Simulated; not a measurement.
# Relaxing Ge(100) slab, H on both faces (72 atoms), part 2 of 3

How does Ge(100) slab, H on both faces (72 atoms) relax, and what do bonds, charges and levels look like afterwards?

Kohn-Sham DFT, PBE, PAW (set soft_2), plane waves.

The cell: 36 Ge and 36 H. The Brillouin zone is sampled at Γ only, in a cell whose shortest periodic width is 12 Å.

So far. Step 2 (Single point at the start): The r.m.s. force component of 0.35 eV/Å sets the starting point.

### Step 3. Relaxation

The atoms are relaxed in the fixed cell, aiming at the force tolerance of the input.

Input file input.yaml:

```yaml
crystal:
  lattice:
    - [12.00243, 0.0, 0.0]
    - [0.0, 12.00243, 0.0]
    - [0.0, 0.0, 18.01019]
  atoms:
    [... the 72 atom lines of step 2 ...]
kpoints:
  mp_grid: { grid: [1, 1, 1] }
hamiltonian:
  xc: pbe
scf:
  occupations: { method: fixed }
output:
  forces: true
relax:
  f_tol: 0.05
  max_steps: 162
```

The run is started by

```bash
$ dft run input.yaml --threads 4 --pin off --max-ram 8192MiB --backend cpu --events-out ev --progress --plain --runs-dir out
```

Numbers of over 12 decimals in the logs are rounded to 6 here.

Log:

```text
[...]
Crystal: 72 atoms, lattice volume = 2594.518 Å³
Basis set: ecut = 420 eV, 50653 PW (Γ), exchange–correlation on 162×162×250 points (8 copies of the dense FFT grid, shifted against one another)
Bands: 342, of which v1, the nominal top of the filled ones, is band 270 counted from 1 (269 counted from 0)
Symmetry: 1 space group operations
[...]
k-points: 1
[...]
SCF iter   1: F=—  HF=-155174.148991 eV  |F-HF|=—  |Δ(HF+E_count)|=         —  Δρ=2.05e-3  dr2=2.32e-1  ethr=1.77e-3  ⟨swp⟩=5.0  Hψ=964  notcnv=0  defer=66
[...]
SCF iter   6: F=-155174.119290 eV  HF=-155174.119298 eV  |F-HF|=7.88e-6  |Δ(HF+E_count)|=   3.31e-5  Δρ=2.90e-5  dr2=3.54e-5  ethr=1.16e-8  ⟨swp⟩=2.0  Hψ=1101  notcnv=0
SCF 1 converged in 6 iterations: F = -155174.119290 eV  dr2 = 3.54e-5
[...]
relax step   1: F+E_penalty+E_count = -155174.11928971 eV  Δ(F+E_penalty+E_count) = +0.000e0 eV  max|allowed force component| = 1.063e0 eV/Å  Δτ_max = 0.0000 Å  (6 SCF iters, dr2 threshold 6.25e-5 eV, accepted)
[...]
relax step   2: F+E_penalty+E_count = -155174.78525978 eV  Δ(F+E_penalty+E_count) = -6.660e-1 eV  max|allowed force component| = 3.237e-1 eV/Å  Δτ_max = 0.1923 Å  (7 SCF iters, dr2 threshold 7.06e-5 eV, accepted)
[...]
relax step   3: F+E_penalty+E_count = -155174.99180450 eV  Δ(F+E_penalty+E_count) = -2.065e-1 eV  max|allowed force component| = 1.862e-1 eV/Å  Δτ_max = 0.2000 Å  (8 SCF iters, dr2 threshold 6.55e-6 eV, accepted)
relax step   4: F+E_penalty+E_count = -155175.19211852 eV  Δ(F+E_penalty+E_count) = -2.003e-1 eV  max|allowed force component| = 3.337e-1 eV/Å  Δτ_max = 0.2000 Å  (8 SCF iters, dr2 threshold 3.22e-6 eV, accepted)
relax step   5: F+E_penalty+E_count = -155175.35318003 eV  Δ(F+E_penalty+E_count) = -1.611e-1 eV  max|allowed force component| = 3.998e-1 eV/Å  Δτ_max = 0.1381 Å  (7 SCF iters, dr2 threshold 3.69e-5 eV, accepted)
relax step   6: F+E_penalty+E_count = -155175.69948174 eV  Δ(F+E_penalty+E_count) = -3.463e-1 eV  max|allowed force component| = 2.722e-1 eV/Å  Δτ_max = 0.1949 Å  (6 SCF iters, dr2 threshold 1.00e-4 eV, accepted)
relax step   7: F+E_penalty+E_count = -155175.85815268 eV  Δ(F+E_penalty+E_count) = -1.587e-1 eV  max|allowed force component| = 2.562e-1 eV/Å  Δτ_max = 0.1948 Å  (7 SCF iters, dr2 threshold 3.44e-5 eV, accepted)
relax step   8: F+E_penalty+E_count = -155176.01985910 eV  Δ(F+E_penalty+E_count) = -1.617e-1 eV  max|allowed force component| = 1.171e-1 eV/Å  Δτ_max = 0.2000 Å  (7 SCF iters, dr2 threshold 3.04e-5 eV, accepted)
relax step   9: F+E_penalty+E_count = -155176.19369437 eV  Δ(F+E_penalty+E_count) = -1.738e-1 eV  max|allowed force component| = 2.338e-1 eV/Å  Δτ_max = 0.1950 Å  (8 SCF iters, dr2 threshold 2.86e-6 eV, accepted)
relax step  10: F+E_penalty+E_count = -155176.39370748 eV  Δ(F+E_penalty+E_count) = -2.000e-1 eV  max|allowed force component| = 3.347e-1 eV/Å  Δτ_max = 0.1979 Å  (8 SCF iters, dr2 threshold 1.14e-5 eV, accepted)
relax step  11: F+E_penalty+E_count = -155176.56206598 eV  Δ(F+E_penalty+E_count) = -1.684e-1 eV  max|allowed force component| = 3.192e-1 eV/Å  Δτ_max = 0.1980 Å  (6 SCF iters, dr2 threshold 1.00e-4 eV, accepted)
relax step  12: F+E_penalty+E_count = -155176.71937041 eV  Δ(F+E_penalty+E_count) = -1.573e-1 eV  max|allowed force component| = 3.059e-1 eV/Å  Δτ_max = 0.1960 Å  (6 SCF iters, dr2 threshold 9.27e-5 eV, accepted)
relax step  13: F+E_penalty+E_count = -155176.88585860 eV  Δ(F+E_penalty+E_count) = -1.665e-1 eV  max|allowed force component| = 6.442e-2 eV/Å  Δτ_max = 0.2000 Å  (7 SCF iters, dr2 threshold 8.51e-5 eV, accepted)
relax step  14: F+E_penalty+E_count = -155176.95316552 eV  Δ(F+E_penalty+E_count) = -6.731e-2 eV  max|allowed force component| = 7.888e-2 eV/Å  Δτ_max = 0.2000 Å  (10 SCF iters, accepted)
relax step  15: F+E_penalty+E_count = -155176.99370308 eV  Δ(F+E_penalty+E_count) = -4.054e-2 eV  max|allowed force component| = 1.757e-1 eV/Å  Δτ_max = 0.1978 Å  (10 SCF iters, accepted)
relax step  16: F+E_penalty+E_count = -155177.01136493 eV  Δ(F+E_penalty+E_count) = -1.766e-2 eV  max|allowed force component| = 3.333e-1 eV/Å  Δτ_max = 0.1846 Å  (7 SCF iters, dr2 threshold 3.09e-5 eV, accepted)
relax step  17: F+E_penalty+E_count = -155177.02836952 eV  Δ(F+E_penalty+E_count) = -1.700e-2 eV  max|allowed force component| = 2.677e-1 eV/Å  Δτ_max = 0.0462 Å  (5 SCF iters, dr2 threshold 1.00e-4 eV, accepted)
relax step  18: F+E_penalty+E_count = -155177.04967078 eV  Δ(F+E_penalty+E_count) = -2.130e-2 eV  max|allowed force component| = 1.848e-2 eV/Å  Δτ_max = 0.1075 Å  (6 SCF iters, dr2 threshold 4.62e-5 eV, accepted)
relax step  19: F+E_penalty+E_count = -155177.04967827 eV  Δ(F+E_penalty+E_count) = -7.491e-6 eV  max|allowed force component| = 1.878e-2 eV/Å  Δτ_max = 0.0000 Å  (5 SCF iters, accepted)
relax step  20: F+E_penalty+E_count = -155177.05751271 eV  Δ(F+E_penalty+E_count) = -7.834e-3 eV  max|allowed force component| = 6.720e-2 eV/Å  Δτ_max = 0.1490 Å  (9 SCF iters, accepted)
relax step  21: F+E_penalty+E_count = -155177.05947897 eV  Δ(F+E_penalty+E_count) = -1.966e-3 eV  max|allowed force component| = 6.917e-2 eV/Å  Δτ_max = 0.0826 Å  (7 SCF iters, dr2 threshold 4.52e-6 eV, accepted)
relax step  22: F+E_penalty+E_count = -155177.06328285 eV  Δ(F+E_penalty+E_count) = -3.804e-3 eV  max|allowed force component| = 3.795e-2 eV/Å  Δτ_max = 0.0196 Å  (6 SCF iters, dr2 threshold 4.78e-6 eV, accepted)
[...]
relax step  23: F+E_penalty+E_count = -155177.06328487 eV  Δ(F+E_penalty+E_count) = -2.019e-6 eV  max|allowed force component| = 3.794e-2 eV/Å  Δτ_max = 0.0000 Å  (4 SCF iters, accepted)
SCF converged after 4 iterations
Free energy (F): -155177.063285 eV
[...]
Internal energy: -155177.063285 eV  (E = F + TS)
E sigma→0 (E₀):  -155177.063285 eV
Fermi energy:    -0.809070 eV
[...]
--- Forces (eV/Å), atoms counted from 1 ---
  atom   1  Ge     0.00712059     0.01587564     0.00627865
  atom   2  Ge    -0.01838853    -0.00553045     0.00602640
  atom   3  Ge    -0.00147084     0.00659973    -0.01029130
  atom   4  Ge    -0.00918760    -0.02349942     0.03294693
  atom   5  Ge    -0.00764426     0.01007258    -0.00019208
  atom   6  Ge    -0.00480145    -0.00987410     0.00752234
  atom   7  Ge     0.00575629     0.01639205    -0.00108821
  atom   8  Ge     0.00301755     0.00500651    -0.00945529
  atom   9  Ge    -0.01599153    -0.02875144    -0.02790566
  atom  10  Ge     0.00335658    -0.00721875     0.00732729
  atom  11  Ge    -0.00108828    -0.00351939    -0.00441652
  atom  12  Ge    -0.00835618    -0.00182631    -0.00420086
  atom  13  Ge     0.00413170     0.00203282    -0.00838159
  atom  14  Ge    -0.00295466    -0.00544210    -0.01586525
[...]
atom  71  H      0.00301812    -0.00926262     0.00325726
  atom  72  H     -0.00509265     0.00675001     0.01183053
  max |Σ_I F_I| component: 7.57e-5 eV/Å
--- Relaxed structure (23 steps of the walk, 23 accepted, 0 SCFs on fresh bases) ---
  F+E_penalty+E_count = -155177.06328487 eV   max|allowed force component| = 3.794e-2 eV/Å
  atoms:
    - { symbol: Ge, position: [0.166468, 0.180061, 0.391959] }
    - { symbol: Ge, position: [-0.0078828, 0.218203, 0.459475] }
    - { symbol: Ge, position: [-0.00912924, 0.384396, 0.540266] }
    - { symbol: Ge, position: [0.168130, 0.013041, 0.607626] }
[...]
- { symbol: H, position: [0.790493, 0.746205, 0.674633] }
```

It took 5.8 min on 4 threads of Arm Neoverse V1, shared host; peak memory 2.5 GiB; 23 min of CPU time.

Step by step (22 of 23):

```
step  energy less that of the first step (eV)  largest force component (eV/Å)
   1                                   0.0000                          1.0631
   2                                  -0.6660                          0.3237
   3                                  -0.8725                          0.1862
   4                                  -1.0728                          0.3337
   5                                  -1.2339                          0.3998
   6                                  -1.5802                          0.2722
   7                                  -1.7389                          0.2562
   8                                  -1.9006                          0.1171
   9                                  -2.0744                          0.2338
  10                                  -2.2744                          0.3347
  11                                  -2.4428                          0.3192
  13                                  -2.7666                          0.0644
  14                                  -2.8339                          0.0789
  15                                  -2.8744                          0.1757
  16                                  -2.8921                          0.3333
  17                                  -2.9091                          0.2677
  18                                  -2.9304                          0.0185
  19                                  -2.9304                          0.0188
  20                                  -2.9382                          0.0672
  21                                  -2.9402                          0.0692
  22                                  -2.9440                          0.0379
  23                                  -2.9440                          0.0379
```

The atoms that moved most (Å):

| atom | dx | dy | dz | length |
| --- | --- | --- | --- | --- |
| H39 | 0.033 | -0.143 | -1.031 | 1.042 |
| H41 | -0.040 | -0.153 | 0.986 | 0.999 |
| H37 | 0.009 | -0.117 | 0.955 | 0.962 |
| H44 | 0.012 | -0.182 | -0.929 | 0.947 |
| H46 | 0.016 | -0.123 | 0.908 | 0.917 |
| H48 | 0.006 | -0.098 | -0.910 | 0.915 |
| H38 | -0.034 | -0.590 | -0.418 | 0.724 |
| H40 | -0.009 | -0.598 | 0.403 | 0.721 |

The relaxation changed the energy by -40.9 meV/atom, and atoms moved by 0.59 Å r.m.s., 1.0 Å at most.

### Step 4. Distances and neighbours after relaxation

Bonds before and after, by the cutoffs listed below:

```csv
pair,bonds before,bonds after,mean before (Å),mean after (Å),spread before (Å),spread after (Å)
Ge-Ge,54,54,2.451,2.470,0.028,0.007
Ge-H,36,36,1.533,1.546,0.027,0.003
```

Normalised to the volume that the atoms fill. g(r), total and by pair (bins of 0.1 Å):

```csv
r (Å),total,Ge-Ge,Ge-H,H-H
1.45,0.00,0.00,0.00,0.00
1.55,6.00,0.00,12.00,0.00
1.65,0.00,0.00,0.00,0.00
1.75,0.00,0.00,0.00,0.00
1.85,0.00,0.00,0.00,0.00
1.95,0.00,0.00,0.00,0.00
2.05,0.09,0.00,0.00,0.36
2.15,0.95,0.00,0.00,3.81
2.25,0.00,0.00,0.00,0.00
2.35,0.42,0.00,0.00,1.66
2.45,4.98,13.80,0.78,4.59
2.55,0.00,0.00,0.00,0.00
2.65,0.00,0.00,0.00,0.00
2.75,0.00,0.00,0.00,0.00
2.85,0.19,0.00,0.00,0.76
2.95,0.49,0.00,0.80,0.36
3.05,0.13,0.00,0.25,0.00
3.15,1.44,0.00,2.88,0.00
3.25,1.01,0.00,2.01,0.00
3.35,0.38,0.00,0.76,0.00
3.45,1.42,0.00,2.85,0.00
3.55,0.28,0.00,0.19,0.74
3.65,0.64,1.51,0.29,0.47
3.75,1.29,2.58,1.17,0.23
3.85,0.66,0.00,1.16,0.31
3.95,1.42,2.58,0.30,2.49
4.05,1.70,3.64,0.34,2.50
4.15,0.97,3.08,0.23,0.36
4.25,1.60,3.54,1.16,0.52
4.35,0.78,1.81,0.45,0.41
4.45,0.20,0.08,0.08,0.55
4.55,0.32,0.00,0.15,0.99
4.65,0.74,0.87,0.65,0.80
4.75,0.92,0.55,1.28,0.56
4.85,0.77,1.07,0.86,0.27
4.95,0.27,0.00,0.32,0.45
5.05,0.90,0.61,1.20,0.61
5.15,0.96,0.82,1.27,0.47
5.25,1.05,1.02,1.30,0.57
5.35,0.73,0.33,1.07,0.44
5.45,0.72,0.26,0.99,0.63
5.55,0.52,0.41,0.81,0.05
5.65,0.29,0.34,0.39,0.05
5.75,0.57,0.90,0.50,0.38
```

Bonds by pair of elements; cutoffs follow the first minimum of g(r), held within bounds set by covalent radii, and pairs that aren't listed don't count as bonded:

```
pair A-B  cutoff (Å)  bonds  mean length (Å)  spread (Å)  shortest (Å)  B about A  A about B
   Ge-Ge        2.88     54             2.47       0.007          2.46          3          3
    Ge-H        1.94     36             1.55       0.003          1.54          1          1
```

How many atoms have how many bonded neighbours:

```
element  mean   1   4
     Ge     4   0  36
      H     1  36   0
```

Bond angles, per cent of each kind in bins of 5°:

```
angle (°)  Ge-Ge-Ge  Ge-Ge-H  H-Ge-H
    90–95       1.6      0.0     0.0
   95–100      27.0      0.0     0.0
  100–105       0.0     37.5     0.0
  105–110      24.6     12.5   100.0
  110–115      13.5     29.2     0.0
  115–120      15.9     20.8     0.0
  120–125      17.5      0.0     0.0
```

Bond angles (no mean is given where the spread exceeds 20°):

```csv
angle,count,mean (°),spread (°)
Ge-Ge-Ge,126,109,9.1
Ge-Ge-H,72,109,6
H-Ge-H,18,106,0.2
```

First main peaks of g(r), for some of the pairs, lie near 2.48 Å (Ge-Ge) and 1.53 Å (Ge-H). Counting bonds as in the table, all Ge atoms have 4 and all H atoms have 1 bonded neighbour. The Ge-Ge-Ge angle averages 109° with a spread of 9°.

(Continued in part 3 of 3.)

[Logs are printed without paths, hosts, clocks, repeated set-up lines and the standing remarks that a program may print on its own settings, such as how far it seeks lower states.]

[Hosts, paths, dates, database ids (printed as entryN), source tags and the programs' standing remarks are cut or masked in the printed files.]
